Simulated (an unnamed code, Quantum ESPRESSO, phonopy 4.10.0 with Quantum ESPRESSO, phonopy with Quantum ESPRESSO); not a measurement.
# RbBaIF2 (P4/mmm): converging finite-displacement phonons, part 2 of 2

Wanted: convergence of finite-displacement phonons of RbBaIF2 (P4/mmm).

Quantum ESPRESSO 7.5; DFT PBE, scalar-relativistic, plane waves, JTH PAW pseudopotentials (first level; the others are named where they enter).

So far. Step 8 (Side by side: Quantum ESPRESSO PBE JTH PAW 20 and …): The largest difference on the solved modes is 47.7 cm⁻¹, 16 % of the first level's highest frequency, between 18 and 65 cm⁻¹ as paired by rank.

The structure was built from a prototype and need not be the compound's stable phase.

**10. From forces to phonons, cutoff 40 Ry**

Input file phonons.py:

```python
import numpy as np
import phonopy

ph = phonopy.load('phonopy_disp.yaml', produce_fc=False, is_nac=False)
f = np.load('forces.npy')
ph.forces = f - f.mean(axis=1, keepdims=True)
ph.produce_force_constants()
ph.symmetrize_force_constants()
ph.run_qpoints([[0, 0, 0]])
print('THz', np.round(ph.qpoints.frequencies[0], 3))
ph.set_irreps([0, 0, 0], degeneracy_tolerance=0.05)
ph.show_irreps()
```

Run with:

```
> python phonons.py
```

Output:

```text
THz [-3.659 -3.659 -2.159 -2.159 -1.8   -0.954 -0.954 -0.    -0.     0.
  1.874  3.012  3.012  3.295  8.972]

-------------------------------
  Irreducible representations
-------------------------------
q-point: [0. 0. 0.]
Point group: 4/mmm
Point group at q-point: 4/mmm

Original rotation matrices:

     1         2         3         4         5         6
 --------  --------  --------  --------  --------  --------
  1  0  0  -1  0  0   0 -1  0   0  1  0  -1  0  0   1  0  0
  0  1  0   0 -1  0   1  0  0  -1  0  0   0 -1  0   0  1  0
  0  0  1   0  0 -1   0  0  1   0  0 -1   0  0  1   0  0 -1

     7         8         9        10        11        12
 --------  --------  --------  --------  --------  --------
[...]
13        14        15        16
 --------  --------  --------  --------
 -1  0  0   1  0  0   0  1  0   0 -1  0
  0  1  0   0 -1  0   1  0  0  -1  0  0
  0  0 -1   0  0  1   0  0 -1   0  0  1

Transformation matrix:

 1.000  0.000  0.000
 0.000  1.000  0.000
 0.000  0.000  1.000

Rotation matrices after transformation matrix:

[...]
0  0  1   0  0 -1   0  0 -1   0  0  1   0  0 -1   0  0  1

    C2'       sgv      C2''       sgd
 --------  --------  --------  --------
 -1  0  0   1  0  0   0  1  0   0 -1  0
  0  1  0   0 -1  0   1  0  0  -1  0  0
  0  0 -1   0  0  1   0  0 -1   0  0  1

Character table:

  1 (  -3.659): Eu
    ( 2,   0.0) ( 2, 180.0) ( 0,   0.0) ( 0,   0.0) ( 2, 180.0) ( 2,   0.0)
    ( 0,   0.0) ( 0,   0.0) ( 0,   0.0) ( 0,   0.0) ( 0,   0.0) ( 0,   0.0)
    ( 0,   0.0) ( 0,   0.0) ( 0,   0.0) ( 0,   0.0)

  3 (  -2.159): Eu
    ( 2,   0.0) ( 2, 180.0) ( 0,   0.0) ( 0,   0.0) ( 2, 180.0) ( 2,   0.0)
[...]
( 0,   0.0) ( 0,   0.0) ( 0,   0.0) ( 0,   0.0)

  5 (  -1.800): A2u
[...]
( 1, 180.0) ( 1,   0.0) ( 1, 180.0) ( 1,   0.0)

  6 (  -0.954): Eu
[...]
8 (  -0.000): Not found. Try adjusting tolerance value in IRREPS.
[...]
11 (   1.874): B2u
[...]
12 (   3.012): Eu
[...]
14 (   3.295): A2u
[...]
( 1, 180.0) ( 1,   0.0) ( 1, 180.0) ( 1,   0.0)

 15 (   8.972): A2u
    ( 1,   0.0) ( 1, 180.0) ( 1,   0.0) ( 1, 180.0) ( 1,   0.0) ( 1, 180.0)
    ( 1,   0.0) ( 1, 180.0) ( 1, 180.0) ( 1,   0.0) ( 1, 180.0) ( 1,   0.0)
    ( 1, 180.0) ( 1,   0.0) ( 1, 180.0) ( 1,   0.0)
```

The highest optical mode goes from 299.0 cm⁻¹ in the first run to 299.3 cm⁻¹ in the same cell.

**11. Side by side: Quantum ESPRESSO PBE JTH PAW 20 and Quantum ESPRESSO PBE JTH PAW 40**

Modes are paired by rank here, not by symmetry.

Worked out from the results:

```yaml
root_mean_square_difference: 15.03 cm⁻¹
largest_difference: 44.82 cm⁻¹
```

Mode numbers are those of the first run; the acoustic modes at Γ are left out. Frequencies side by side, by row:

| q (reciprocal lattice) | mode | Quantum ESPRESSO PBE JTH PAW 20 (cm⁻¹) | Quantum ESPRESSO PBE JTH PAW 40 (cm⁻¹) |
| --- | --- | --- | --- |
| 0 0 0 | 1 | -129.1 | -122.1 |
| 0 0 0 | 2 | -129.1 | -122.1 |
| 0 0 0 | 3 | -85.77 | -72.01 |
| 0 0 0 | 4 | -85.77 | -72.01 |
| 0 0 0 | 5 | -61.19 | -60.03 |
| 0 0 0 | 6 | -30.74 | -31.82 |
| 0 0 0 | 7 | -30.74 | -31.82 |
| 0 0 0 | 11 | 17.7 | 62.52 |
| 0 0 0 | 12 | 107.6 | 100.5 |
| 0 0 0 | 13 | 113.1 | 100.5 |
| 0 0 0 | 14 | 113.1 | 109.9 |
| 0 0 0 | 15 | 299 | 299.3 |

The largest difference on the solved modes is 44.8 cm⁻¹, 15 % of the first level's highest frequency, between 18 and 63 cm⁻¹ as paired by rank.

**12. Displaced cells, cutoff 50 Ry**

No relaxation ended before, so this is the starting cell.

Input file forces.py:

```python
import os
import numpy as np
from ase.io import read, write
from ase.calculators.espresso import Espresso, EspressoProfile
from glob import glob

def calculator(label):
    return Espresso(profile=EspressoProfile(command='mpirun -n 2 pw.x -nk 2', pseudo_dir=os.path.abspath('pseudo')), directory=label,
                    pseudopotentials={'Rb': 'Rb.upf', 'Ba': 'Ba.upf', 'F': 'F.upf', 'I': 'I.upf'}, kpts=(4, 4, 4),
                    input_data=dict(ecutwfc=50.0, ecutrho=250.0, occupations='smearing', smearing='gaussian', degauss=0.002, conv_thr=1e-10,
                                    mixing_beta=0.7, electron_maxstep=200, tprnfor=True, tstress=False))

forces = []
for name in sorted(glob('POSCAR-*')):
    atoms = read(name, format='vasp')
    atoms.calc = calculator(name.replace('POSCAR', 'disp'))
    forces.append(atoms.get_forces())
    print(name, 'energy', round(atoms.get_potential_energy(), 6), 'eV  largest force', round(float(abs(forces[-1]).max()), 5), 'eV/A', flush=True)
np.save('forces.npy', np.array(forces))
```

Input file POSCAR:

```
Rb Ba F  I 
 1.0000000000000000
     5.7618000000000000    0.0000000000000000    0.0000000000000000
     0.0000000000000000    5.7618000000000000    0.0000000000000000
     0.0000000000000000    0.0000000000000000    5.7618000000000000
 Rb  Ba  F   I  
   1   1   2   1
Direct
  0.0000000000000000  0.0000000000000000  0.0000000000000000
  0.5000000000000000  0.5000000000000000  0.5000000000000000
  0.5000000000000000  0.0000000000000000  0.5000000000000000
  0.0000000000000000  0.5000000000000000  0.5000000000000000
  0.5000000000000000  0.5000000000000000  0.0000000000000000
```

Input file displace.py:

```python
import phonopy
from phonopy.interface.calculator import read_crystal_structure, write_supercells_with_displacements

cell, info = read_crystal_structure('POSCAR', interface_mode='vasp')
ph = phonopy.Phonopy(cell, supercell_matrix=[1, 1, 1], primitive_matrix='P')
ph.generate_displacements(distance=0.02)
write_supercells_with_displacements('vasp', ph.supercell, ph.supercells_with_displacements)
ph.save('phonopy_disp.yaml')
print(len(ph.supercells_with_displacements), 'displaced supercells of', len(ph.supercell), 'atoms')
```

Run with:

```
> python displace.py
> python forces.py
```

Output:

```text
POSCAR-001 energy -15976.604517 eV  largest force 0.0065 eV/A
POSCAR-002 energy -15976.60245 eV  largest force 0.3252 eV/A
POSCAR-003 energy -15976.604436 eV  largest force 0.01363 eV/A
POSCAR-004 energy -15976.602554 eV  largest force 0.30681 eV/A
```

The largest force components lie between 0.0065 and 0.33 eV/Å.

**13. From forces to phonons, cutoff 50 Ry**

phonons.py is that of step 10.

Run with:

```
> python phonons.py
```

Output:

```text
THz [-3.631 -3.631 -2.147 -2.147 -1.707 -0.901 -0.901 -0.     0.     0.
  2.106  3.315  3.315  3.373  8.974]

-------------------------------
  Irreducible representations
-------------------------------
q-point: [0. 0. 0.]
Point group: 4/mmm
Point group at q-point: 4/mmm

Original rotation matrices:

     1         2         3         4         5         6
 --------  --------  --------  --------  --------  --------
  1  0  0  -1  0  0   0 -1  0   0  1  0  -1  0  0   1  0  0
  0  1  0   0 -1  0   1  0  0  -1  0  0   0 -1  0   0  1  0
  0  0  1   0  0 -1   0  0  1   0  0 -1   0  0  1   0  0 -1

     7         8         9        10        11        12
 --------  --------  --------  --------  --------  --------
[...]
13        14        15        16
 --------  --------  --------  --------
 -1  0  0   1  0  0   0  1  0   0 -1  0
  0  1  0   0 -1  0   1  0  0  -1  0  0
  0  0 -1   0  0  1   0  0 -1   0  0  1

Transformation matrix:

 1.000  0.000  0.000
 0.000  1.000  0.000
 0.000  0.000  1.000

Rotation matrices after transformation matrix:

[...]
0  0  1   0  0 -1   0  0 -1   0  0  1   0  0 -1   0  0  1

    C2'       sgv      C2''       sgd
 --------  --------  --------  --------
 -1  0  0   1  0  0   0  1  0   0 -1  0
  0  1  0   0 -1  0   1  0  0  -1  0  0
  0  0 -1   0  0  1   0  0 -1   0  0  1

Character table:

  1 (  -3.631): Eu
    ( 2,   0.0) ( 2, 180.0) ( 0,   0.0) ( 0,   0.0) ( 2, 180.0) ( 2,   0.0)
    ( 0,   0.0) ( 0,   0.0) ( 0,   0.0) ( 0,   0.0) ( 0,   0.0) ( 0,   0.0)
    ( 0,   0.0) ( 0,   0.0) ( 0,   0.0) ( 0,   0.0)

  3 (  -2.147): Eu
    ( 2,   0.0) ( 2, 180.0) ( 0,   0.0) ( 0,   0.0) ( 2, 180.0) ( 2,   0.0)
[...]
( 0,   0.0) ( 0,   0.0) ( 0,   0.0) ( 0,   0.0)

  5 (  -1.707): A2u
[...]
( 1, 180.0) ( 1,   0.0) ( 1, 180.0) ( 1,   0.0)

  6 (  -0.901): Eu
[...]
8 (  -0.000): Not found. Try adjusting tolerance value in IRREPS.
[...]
11 (   2.106): B2u
[...]
12 (   3.315): Eu
[...]
14 (   3.373): A2u
[...]
( 1, 180.0) ( 1,   0.0) ( 1, 180.0) ( 1,   0.0)

 15 (   8.974): A2u
    ( 1,   0.0) ( 1, 180.0) ( 1,   0.0) ( 1, 180.0) ( 1,   0.0) ( 1, 180.0)
    ( 1,   0.0) ( 1, 180.0) ( 1, 180.0) ( 1,   0.0) ( 1, 180.0) ( 1,   0.0)
    ( 1, 180.0) ( 1,   0.0) ( 1, 180.0) ( 1,   0.0)
```

The highest optical mode goes from 299.0 cm⁻¹ in the first run to 299.4 cm⁻¹ in the same cell.

**14. Side by side: Quantum ESPRESSO PBE JTH PAW 20 and Quantum ESPRESSO PBE JTH PAW 50**

Modes are paired by rank here, not by symmetry.

Worked out from the results:

| Property | Result |
| --- | --- |
| root-mean-square difference | 16.64 cm⁻¹ |
| largest difference | 52.54 cm⁻¹ |

Mode numbers are those of the first run; the acoustic modes at Γ are left out. Frequencies side by side, by row:

| q (reciprocal lattice) | mode | Quantum ESPRESSO PBE JTH PAW 20 (cm⁻¹) | Quantum ESPRESSO PBE JTH PAW 50 (cm⁻¹) |
| --- | --- | --- | --- |
| 0 0 0 | 1 | -129.1 | -121.1 |
| 0 0 0 | 2 | -129.1 | -121.1 |
| 0 0 0 | 3 | -85.77 | -71.63 |
| 0 0 0 | 4 | -85.77 | -71.63 |
| 0 0 0 | 5 | -61.19 | -56.95 |
| 0 0 0 | 6 | -30.74 | -30.07 |
| 0 0 0 | 7 | -30.74 | -30.07 |
| 0 0 0 | 11 | 17.7 | 70.24 |
| 0 0 0 | 12 | 107.6 | 110.6 |
| 0 0 0 | 13 | 113.1 | 110.6 |
| 0 0 0 | 14 | 113.1 | 112.5 |
| 0 0 0 | 15 | 299 | 299.4 |

The largest difference on the solved modes is 52.5 cm⁻¹, 18 % of the first level's highest frequency, between 18 and 70 cm⁻¹ as paired by rank.

**15. The ladder**

Results are set side by side.

Optical modes at the zone centre, no LO-TO term. Levels:

| level | volume (Å³/atom) | highest (cm⁻¹) | median (cm⁻¹) | lowest optical (cm⁻¹) | imaginary modes |
| --- | --- | --- | --- | --- | --- |
| Quantum ESPRESSO PBE JTH PAW 20 | 38.26 | 299 | -30.7 | -129.1 | 7 |
| Quantum ESPRESSO PBE JTH PAW 30 | 38.26 | 299.4 | -16.6 | -120.2 | 7 |
| Quantum ESPRESSO PBE JTH PAW 40 | 38.26 | 299.3 | -31.8 | -122.1 | 7 |
| Quantum ESPRESSO PBE JTH PAW 50 | 38.26 | 299.4 | -30.1 | -121.1 | 7 |

The highest mode spans 299.0 to 299.4 cm⁻¹ over the rows.

**16. Results**

| Quantity | Value |
| --- | --- |
| highest and lowest optical mode, Quantum ESPRESSO PBE JTH PAW 20 | 299 and -129 cm⁻¹ |
| highest and lowest optical mode, Quantum ESPRESSO PBE JTH PAW 30 | 299 and -120 cm⁻¹ |
| highest and lowest optical mode, Quantum ESPRESSO PBE JTH PAW 40 | 299 and -122 cm⁻¹ |
| highest and lowest optical mode, Quantum ESPRESSO PBE JTH PAW 50 | 299 and -121 cm⁻¹ |
| highest optical zone-centre mode (no LO-TO term) (first level) | 299.0 cm⁻¹ |

In words: No other member stays within 3 cm⁻¹ of the first run. With Quantum ESPRESSO PBE the optical modes of RbBaIF2 at the zone centre run from 129i to 299 cm⁻¹, so the structure is a saddle point at this level. Without the LO-TO term the highest polar mode is the transverse one. Every level has imaginary modes at the zone centre, so this structure is a saddle point. Against the first run, Quantum ESPRESSO PBE JTH PAW 40 comes nearest (44.8 cm⁻¹ at most) and Quantum ESPRESSO PBE JTH PAW 50 is farthest (52.5 cm⁻¹). The first run is the reference of this series, not a converged limit; all members share the starting cell, since no relaxation ended. These are harmonic frequencies in the cell as listed, which was not relaxed: anharmonic shifts and linewidths are left out, and soft modes can hang on that cell. Spin-orbit coupling is left out, which can matter for the heavy elements here. The structure is a hypothetical one, built on a prototype.

[Host names and launcher messages were left out of these logs when they were recorded.]

[Logs are printed without paths, hosts, clocks, repeated set-up lines and the standing remarks that a program may print on its own settings, such as how far it seeks lower states.]

[Hosts, paths, dates, database ids (printed as entryN), source tags and the programs' standing remarks are cut or masked in the printed files.]
